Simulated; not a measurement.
# Ionisation potential and electron affinity of WO2 (2H monolayer)

Aim: where the band edges of WO2 (2H monolayer) lie below the vacuum, level by level.

Program: an electronic-structure code. Level of theory: density functionals and G0W0, plane waves, PAW, Coulomb interaction cut off across the vacuum. Results are calculated unless marked as measured.

**1. The structure**

The cell holds 3 atoms: 1 W and 2 O. Its edges and angles: a = 2.808 Å, b = 2.808 Å, c = 28.100 Å, α = 90.0°, β = 90.0°, γ = 120.0°. Vacuum lies along c.

Structure file:

```cif
data_structure
_symmetry_space_group_name_H-M 'P 1'
_symmetry_Int_Tables_number 1
_cell_length_a 2.8080
_cell_length_b 2.8080
_cell_length_c 28.1000
_cell_angle_alpha 90.000
_cell_angle_beta 90.000
_cell_angle_gamma 120.000
_cell_volume 191.88
loop_
_atom_site_label
_atom_site_type_symbol
_atom_site_fract_x
_atom_site_fract_y
_atom_site_fract_z
_atom_site_occupancy
W1 W 0.33333 0.66667 0.50000 1
O2 O 0.66667 0.33333 0.54369 1
O3 O 0.66667 0.33333 0.45631 1
```

The structure was relaxed with PBEsol. The runs that relaxed it are not among those shown. Spin-orbit coupling is left out unless a step names it. The Coulomb interaction is cut off across the vacuum.

**2. PBEsol, 9×9×1 mesh**

Levels along a band path, at the cheap level, show where the edges lie and whether the meshes to come will hold them.

This step: DFT, PBEsol, plane waves, PAW; PAW set soft_1.

The input, input.yaml:

```yaml
crystal:
  lattice:
    - [2.8079840141, 0.0, 0.0]
    - [-1.4039920071, 2.4317854897, 0.0]
    - [0.0, 0.0, 28.1]
  atoms:
    - { symbol: W, position: [0.3333333333, 0.6666666667, 0.5] }
    - { symbol: O, position: [0.6666666667, 0.3333333333, 0.543690874] }
    - { symbol: O, position: [0.6666666667, 0.3333333333, 0.456309126] }
  periodic: [true, true, false]
kpoints:
  mp_grid: { grid: [9, 9, 1] }
  band_path:
    path:
      - [0, 0, 0]
      - [0.5, 0, 0]
      - [0.3333333333333, 0.3333333333333, 0]
      - [0, 0, 0]
    npoints: 10
hamiltonian:
  xc: pbesol
  pseudopotentials: { kind: paw, paw: { folder: soft_1 }, xc_functional: pbe }
scf:
  occupations: { method: fermi_dirac, width: 0.02 }
  n_extra_bands: 5
output:
  eigenvalues: true
  write_density: true
  write_potential: true
  elf: true
  volumetric_format: npy
```

Run with:

```sh
$ dft run input.yaml --threads 4 --pin off --max-ram 17510MiB --backend cpu --events-out ev --progress --plain --runs-dir out
```

Numbers of over 12 decimals in the logs are rounded to 6 here.

The program printed:

```text
scf.n_extra_bands = 5 over 13 filled bands (N_el = 26.0): the run solves 18 bands
Engine: dft, aarch64-unknown-linux-gnu
Pseudopotentials: kind: paw
Pseudopotential: W, paw, valence charge 14, recommended cutoff 420 eV (normal), soft_1/W.paw
Pseudopotential: O, paw, valence charge 6, recommended cutoff 420 eV (normal), soft_1/O.paw
Functional definition: PBEsol
  exchange = pbesol_x
  correlation = pbesol_c
Crystal: 3 atoms, lattice volume = 191.878 Å³
Basis set: ecut = 420 eV, 3777 PW (Γ)
Bands: 18, of which v1, the nominal top of the filled ones, is band 13 counted from 1 (12 counted from 0)
Symmetry: 12 space group operations
Space group: P-6m2 (ITA 187), of the structure as read, at distance tolerance 5.8e-5 Å
k-points: 12 of 81 (time reversal used)
Non-local potential: W, projectors of the file, l = 0: 3, l = 1: 2, l = 2: 2, l = 3: 1
Non-local potential: O, projectors of the file, l = 0: 2, l = 1: 2, l = 2: 1
PAW form: soft (Blöchl's): semilocal exchange-correlation on the pseudo side does not see the compensation charge
PAW frozen core: W, regenerated for the run's functional, and the local potential with it (the file was generated under x = pbe(κ = 0.804, μ = 0.219515), c = pbe(β = 0.066725))
PAW frozen core: O, regenerated for the run's functional, and the local potential with it (the file was generated under x = pbe(κ = 0.804, μ = 0.219515), c = pbe(β = 0.066725))
PAW one-centre angular grid: W, 590 points (default); XC on 64 Gauss nodes
PAW one-centre angular grid: O, 110 points (default); XC on 64 Gauss nodes
Initial density: superposition of atomic densities (neutral atoms: chi_scale 0, normalization atom)
Initial wavefunctions: pseudopotential atomic-orbital guess
Functional: x = pbesol(κ = 0.804, μ = 0.123457), c = pbesol(β = 0.046)
SCF iter   1: F=—  HF=-11382.343324 eV  |F-HF|=—  |Δ(HF+E_count)|=         —  Δρ=6.68e-2  dr2=9.21e0  ethr=3.10e-3  ⟨swp⟩=14.4  Hψ=2038  notcnv=0
preconditioner: auto → none  [insulator: Δε(μ)=1.940 eV  Ē_g=14.319 eV  σ=0.020 eV  W_gap=1.00  n_scr=16 (ndim 8)  ℏωp=11.4 eV  f_vac=0.795  D(μ)=0.00/eV (n_scr^D=0)  ε∞_Penn≈1.6]
SCF iter   2: F=—  HF=-11382.647089 eV  |F-HF|=—  |Δ(HF+E_count)|=   3.04e-1  Δρ=7.88e-2  dr2=1.34e1  ethr=3.10e-3  ⟨swp⟩=6.6  Hψ=983  notcnv=0  defer=12
preconditioner: auto → LDOS  [insulator: Δε(μ)=0.125 eV  Ē_g=11.962 eV  σ=0.020 eV  W_gap=0.91  n_scr=16 (ndim 8)  ℏωp=11.4 eV  f_vac=0.802  D(μ)=0.14/eV (n_scr^D=2)  ε∞_Penn≈1.9  β→1.0]
SCF iter   3: F=—  HF=-11380.235479 eV  |F-HF|=—  |Δ(HF+E_count)|=    2.41e0  Δρ=1.18e-2  dr2=7.90e-2  ethr=3.10e-3  ⟨swp⟩=5.3  Hψ=769  notcnv=0  defer=11
SCF iter   4: F=—  HF=-11380.225103 eV  |F-HF|=—  |Δ(HF+E_count)|=   1.04e-2  Δρ=2.40e-3  dr2=1.16e-2  ethr=3.04e-4  ⟨swp⟩=4.3  Hψ=701  notcnv=0  defer=12
SCF iter   5: F=—  HF=-11380.223374 eV  |F-HF|=—  |Δ(HF+E_count)|=   1.73e-3  Δρ=8.51e-4  dr2=2.44e-3  ethr=4.45e-5  ⟨swp⟩=3.1  Hψ=468  notcnv=0  defer=12
SCF iter   6: F=—  HF=-11380.222892 eV  |F-HF|=—  |Δ(HF+E_count)|=   4.81e-4  Δρ=1.95e-4  dr2=8.94e-5  ethr=9.37e-6  ⟨swp⟩=3.8  Hψ=523  notcnv=0  defer=12
SCF iter   7: F=—  HF=-11380.222965 eV  |F-HF|=—  |Δ(HF+E_count)|=   7.26e-5  Δρ=3.31e-5  dr2=2.12e-6  ethr=3.44e-7  ⟨swp⟩=3.8  Hψ=443  notcnv=0  defer=12
SCF iter   8: F=—  HF=-11380.222965 eV  |F-HF|=—  |Δ(HF+E_count)|=   3.19e-7  Δρ=9.32e-6  dr2=2.69e-7  ethr=8.15e-9  ⟨swp⟩=3.8  Hψ=488  notcnv=0  defer=12
SCF iter   9: F=-11380.222965 eV  HF=-11380.222965 eV  |F-HF|=7.57e-10  |Δ(HF+E_count)|=   5.53e-8  Δρ=8.12e-7  dr2=6.23e-10  ethr=3.85e-10  ⟨swp⟩=18.0  Hψ=1132  notcnv=0
SCF 1 converged in 9 iterations: F = -11380.222965 eV  dr2 = 6.23e-10
[...]
NSCF: frozen V_eff on 31 k-points
WARN: The output density's exchange-correlation potential varies sharply where the density is thin. Do not read a vacuum level from v_tot or v_xc, or from such a field of the output density. On a cell that repeats whose density bears no net charge and no dipole along the vacuum's axis use v_es (v_loc + v_h of the components); under efield.dipole_correction with no amplitude use v_es + v_field, which holds any externa [...]
SCF converged after 9 iterations
Free energy (F): -11380.222965 eV
Harris-Foulkes:  -11380.222965 eV  (|F-HF|=7.57e-10)
Internal energy: -11380.222965 eV  (E = F + TS)
E sigma→0 (E₀):  -11380.222965 eV
Fermi energy:    -5.605160 eV
--- Per-component energies (eV) ---
  E_band       = -704.778490
  E_kinetic    = 757.430907
  E_local      = -54345.148109  (includes V_loc(G=0)·N_el)
  E_nonlocal   = 81.855631
  E_hartree    = 26731.147348
  E_xc         = -406.937085
  E_vxc        = -412.008820  (∫ρ·V_xc dr)
  E_paw        = -8763.932854  (= ΣΔE_a)
  E_vpaw       = -249.205379  (= ΣTr[D̂ρ^β])
  E_aug_tail   = 0.001698  (compensation charges beyond the density's cutoff)
  E_ewald      = 24565.067065
  E_core_change = 0.292434  (= ΣΔE_core)
  E_smearing   = -0.000000  (= −TS)
  E_closure    = -0.000000  (closes the sum)
  Σ components = -11380.222965   (vs F -11380.222965, Δ=0.00e0)
--- Band table (eV; the first three rows and the last of 12) ---
  k-point 0: bands = [... 9 lower, -10.9188, -10.9188, -9.9467, -6.3155, -4.3543, -4.3543, -3.3879, -3.3186, ... 1 higher]
  k-point 1: bands = [... 9 lower, -11.3702, -11.1615, -9.6942, -6.7485, -4.2911, -4.1173, -3.5062, -2.9830, ... 1 higher]
  k-point 2: bands = [... 9 lower, -11.7004, -11.5193, -9.6245, -7.7378, -4.0068, -3.6157, -3.4523, -2.2205, ... 1 higher]
  k-point 11: bands = [... 9 lower, -12.1719, -10.8392, -10.3144, -7.9497, -4.8810, -1.7214, -1.6001, -1.1146, ... 1 higher]
```

Wall time 5.5 s (4 threads of Arm Neoverse N1, shared host); peak memory 0.41 GiB.

Reading the cycles: dr2 is the Hartree energy of the density residual (eV), the measure of convergence; HF is the Harris–Foulkes estimate of the energy, which meets the free energy F at convergence.

This step gave:

* filled bands: 13
* gap: 1.434 eV
* valence top at: Γ
* conduction bottom at: K
* least direct gap: 1.961 eV
* cell height: 28.1 Å
* thickness between outer atoms: 2.455 Å
* ionisation potential (top face): 6.315 eV
* electron affinity (top face): 4.881 eV

The gap is indirect, with the least direct gap 0.53 eV higher.

The planar mean of the electrostatic potential energy by height above the sheet's middle:

```tsv
height above the sheet's middle (Å)	planar mean of the electrostatic potential energy (eV)
-8.20	5.0e-5
-7.76	-1.4e-4
-7.32	5.5e-5
-6.88	-1.8e-4
-6.44	6.6e-5
-6.00	-2.3e-4
-5.56	8.7e-5
-5.12	-3.5e-4
-4.68	4.4e-5
-4.24	-9.5e-4
-3.81	-0.00176
-3.37	-0.0105
-2.93	-0.0454
-2.49	-0.242
-2.05	-1.27
-1.61	-8.25
-1.17	-15.0
-0.73	-19.3
-0.29	-25.5
0.29	-25.5
0.73	-19.3
1.17	-15.0
1.61	-8.25
2.05	-1.27
2.49	-0.242
2.93	-0.0454
3.37	-0.0105
3.81	-0.00176
4.24	-9.5e-4
4.68	4.4e-5
5.12	-3.5e-4
5.56	8.7e-5
6.00	-2.3e-4
6.44	6.6e-5
6.88	-1.8e-4
7.32	5.5e-5
7.76	-1.4e-4
8.20	5.0e-5
```

**3. HSE06, 6×6×1 mesh**

HSE06 mixes in a quarter of exact exchange at short range. Exchange couples all pairs of k points, which makes a full band path dear, so levels are read on the mesh and at chosen points.

This step: DFT, HSE06, plane waves, PAW; PAW set soft_1.

The input, input.yaml:

```yaml
crystal:
  lattice:
    - [2.8079840141, 0.0, 0.0]
    - [-1.4039920071, 2.4317854897, 0.0]
    - [0.0, 0.0, 28.1]
  atoms:
    - { symbol: W, position: [0.3333333333, 0.6666666667, 0.5] }
    - { symbol: O, position: [0.6666666667, 0.3333333333, 0.543690874] }
    - { symbol: O, position: [0.6666666667, 0.3333333333, 0.456309126] }
  periodic: [true, true, false]
kpoints:
  mp_grid: { grid: [6, 6, 1] }
  band_path:
    path: [[0.0, 0.0, 0.0], [0.5, 0.0, 0.0], [0.3333333333, 0.3333333333, 0.0]]
    npoints: 1
hamiltonian:
  xc: hse06
  pseudopotentials: { kind: paw, paw: { folder: soft_1 } }
scf:
  occupations: { method: fixed }
  n_extra_bands: 5
  convergence: { dr2_threshold: 1.0e-10 }
output:
  eigenvalues: true
```

The program printed:

```text
[...]
davidson cushion auto → on  (no smearing: the cushion is to keep the highest requested band from converging to the state above it; pin scf.eigensolver.cushion to override)
Crystal: 3 atoms, lattice volume = 191.878 Å³
Basis set: ecut = 420 eV, 3777 PW (Γ)
Bands: 18, of which v1, the nominal top of the filled ones, is band 13 counted from 1 (12 counted from 0)
Symmetry: 12 space group operations
[...]
k-points: 7 of 36 (time reversal used)
[...]
iter 1 solved again at ethr=4.39e-2 eV; its pass at ethr=1.00e-1 eV (dr2=1.14e1 eV) is discarded
[...]
SCF iter   3: F=—  HF=-11521.613742 eV  |F-HF|=—  |Δ(HF+E_count)|=    2.92e0  Δρ=1.44e-2  dr2=1.33e-1  ethr=5.92e-4  ⟨swp⟩=4.7  Hψ=697  notcnv=0  defer=3
[...]
NSCF: frozen V_eff on 3 k-points
hybrid SCF converged: 2 outer / 14 inner (+6 warm-up), last move |dexx| = 4.93e-7 eV, tail = 9.44e-9 eV
Stability not checked: this state was not tested for a lower state beside it, because the functional holds exact exchange (a hybrid, or Hartree-Fock), whose exchange loop this test does not read (fock_operator; see scf.lower_state_search)
Free energy (F): -11521.832274 eV
Frozen-core exchange: fock
[...]
Internal energy: -11521.832274 eV  (E = F + TS)
E sigma→0 (E₀):  -11521.832274 eV
Fermi energy:    -6.959082 eV
[...]
--- Band table (eV; the first three rows and the last of 7) ---
  k-point 0: bands = [... 9 lower, -12.1262, -12.1262, -11.2210, -6.9591, -4.1974, -4.1974, -2.9175, -2.8470, ... 1 higher]
  k-point 1: bands = [... 9 lower, -13.0162, -12.6591, -10.8703, -7.9635, -4.0119, -3.6750, -3.0792, -2.1017, ... 1 higher]
  k-point 2: bands = [... 9 lower, -13.5387, -12.1033, -11.0999, -9.1191, -3.1182, -2.9416, -2.4626, -0.8430, ... 1 higher]
  k-point 6: bands = [... 9 lower, -13.4908, -12.1046, -11.7007, -8.6931, -4.8769, -1.1601, -1.0645, -0.4548, ... 1 higher]
  the weakly bound empty levels are not read free of the cell's end (exact_exchange)
```

Elapsed: 42 s, on 4 threads; peak memory 1.9 GiB.

This step gave:

* gap: 2.082 eV
* valence top at: Γ
* conduction bottom at: K
* least direct gap: 2.762 eV
* cell height: 28.1 Å
* thickness between outer atoms: 2.455 Å
* ionisation potential (top face): 6.959 eV
* electron affinity (top face): 4.877 eV
* exact-exchange fraction: 0.25

The gap stands +0.65 eV against PBEsol.

**4. PBE0, 6×6×1 mesh**

PBE0 keeps its quarter of exact exchange at all distances, which suits crystals with ε∞ near 4 best.

This step: DFT, PBE0, plane waves, PAW; PAW set soft_1.

input.yaml: that of step 3 with these lines changed.

```diff
@@ -16,3 +16,3 @@
 hamiltonian:
-  xc: hse06
+  xc: pbe0
   pseudopotentials: { kind: paw, paw: { folder: soft_1 } }
@@ -21,3 +21,2 @@
   n_extra_bands: 5
-  convergence: { dr2_threshold: 1.0e-10 }
 output:
```

The program printed:

```text
[...]
Crystal: 3 atoms, lattice volume = 191.878 Å³
Basis set: ecut = 420 eV, 3777 PW (Γ)
Bands: 18, of which v1, the nominal top of the filled ones, is band 13 counted from 1 (12 counted from 0)
Symmetry: 12 space group operations
[...]
k-points: 7 of 36 (time reversal used)
[...]
k-point 0: bands = [... 9 lower, -12.5238, -12.5238, -11.6335, -7.3059, -3.8448, -3.8448, -2.5584, -2.4704, ... 1 higher]
  k-point 1: bands = [... 9 lower, -13.4250, -13.0629, -11.2768, -8.3374, -3.6530, -3.3088, -2.7064, -1.7194, ... 1 higher]
  k-point 2: bands = [... 9 lower, -13.9517, -12.5098, -11.5094, -9.5190, -2.7510, -2.5616, -2.0842, -0.4549, ... 1 higher]
  k-point 6: bands = [... 9 lower, -13.9109, -12.5151, -12.1112, -9.0638, -4.5434, -0.7745, -0.6760, -0.0678, ... 1 higher]
  the weakly bound empty levels are not read free of the cell's end (exact_exchange)
[key lines of the parts left out:]
Free energy (F): -11519.521764 eV
Fermi energy:    -7.305873 eV
```

It took 40 s on 4 threads; peak memory 1.9 GiB; 2.4 min of CPU time.

This step gave:

| Item | Value |
| --- | --- |
| gap | 2.762 eV |
| valence top at | Γ |
| conduction bottom at | K |
| least direct gap | 3.461 eV |
| ionisation potential (top face) | 7.306 eV |
| electron affinity (top face) | 4.543 eV |

The gap stands +1.33 eV against PBEsol.

**5. G0W0@PBEsol, 74 bands, 6×6×1 mesh**

Now the one-shot GW correction: screening in the RPA, then the self-energy of the levels asked for. This step takes PAW set soft_1 files.

This step: G0W0 on PBEsol, plane waves, PAW; PAW set soft_1.

The input, input.yaml:

```yaml
crystal:
  lattice:
    - [2.8079840141, 0.0, 0.0]
    - [-1.4039920071, 2.4317854897, 0.0]
    - [0.0, 0.0, 28.1]
  atoms:
    - { symbol: W, position: [0.3333333333, 0.6666666667, 0.5] }
    - { symbol: O, position: [0.6666666667, 0.3333333333, 0.543690874] }
    - { symbol: O, position: [0.6666666667, 0.3333333333, 0.456309126] }
  periodic: [true, true, false]
kpoints:
  mp_grid: { grid: [6, 6, 1] }
hamiltonian:
  xc: pbesol
  pseudopotentials: { kind: paw, paw: { folder: soft_1 }, xc_functional: pbe }
scf:
  occupations: { method: fixed }
gw:
  n_empty_bands: 61
  ecut_chi: 27.0
  qp_bands: [v2, c2]
  qp_kpoints: band_edges
  screening: { model: contour_deformation }
```

The program printed:

```text
[...]
Crystal: 3 atoms, lattice volume = 191.878 Å³
Basis set: ecut = 420 eV, 3777 PW (Γ)
Bands: 17, of which v1, the nominal top of the filled ones, is band 13 counted from 1 (12 counted from 0)
Symmetry: 12 space group operations
[...]
k-points: 7 of 36 (time reversal used)
[...]
4    15     -3.2084   -15.5111    -4.5488   -21.6292  0.7520    -1.5395    -1.6390  root
     6    12    -10.3161   -26.6525     5.1010   -20.9560  0.7066   -10.9262   -10.9116  root
     6    13     -7.9494   -22.0520     1.9074   -20.4730  0.7600    -7.6234    -7.6209  root
     6    14     -4.8825   -17.3664    -2.9948   -21.8656  0.7620    -3.3139    -3.3781  root
     6    15     -1.7226   -17.1611    -5.3124   -24.0686  0.7066     0.0161    -0.1274  root ?
[key lines of the parts left out:]
SCF converged after 9 iterations
Free energy (F): -11380.222976 eV
Fermi energy:    -6.316614 eV
```

Run time: 16 s. Hardware: 4 threads; peak memory 0.54 GiB.

This step gave:

| Quantity | Value |
| --- | --- |
| bands summed | 74 |
| plane waves in the screening matrix | 53 |
| G0W0 gap on the mesh | 2.751 eV |
| k of the valence top | 0, 0, 0 |
| k of the conduction bottom | 0.3333, 0.3333, 0 |
| starting gap on the mesh | 1.434 eV |
| least direct G0W0 gap on the computed points | 3.162 eV |

The gap on the mesh goes from 1.43 eV to 2.75 eV, a correction of +1.32 eV. Between the two edge states, bare exchange in place of the xc potential would open the gap by 6.03 eV, and correlation takes back 4.71 eV.

(Continued in part 2 of 2.)

[Paths, hosts, dates, memory and timing lines, banners, echoed tables and standing remarks are left out of the program output.]

[Logs are printed without paths, hosts, clocks, repeated set-up lines and the standing remarks that a program may print on its own settings, such as how far it seeks lower states.]

[Runs of the session that timed out or met a known fault of the program may be left out.]

[Cells called generated may have been cut or substituted from an entry of the Crystallography Open Database or the Materials Project.]

[Hosts, paths, dates, database ids (printed as entryN), source tags and the programs' standing remarks are cut or masked in the printed files.]
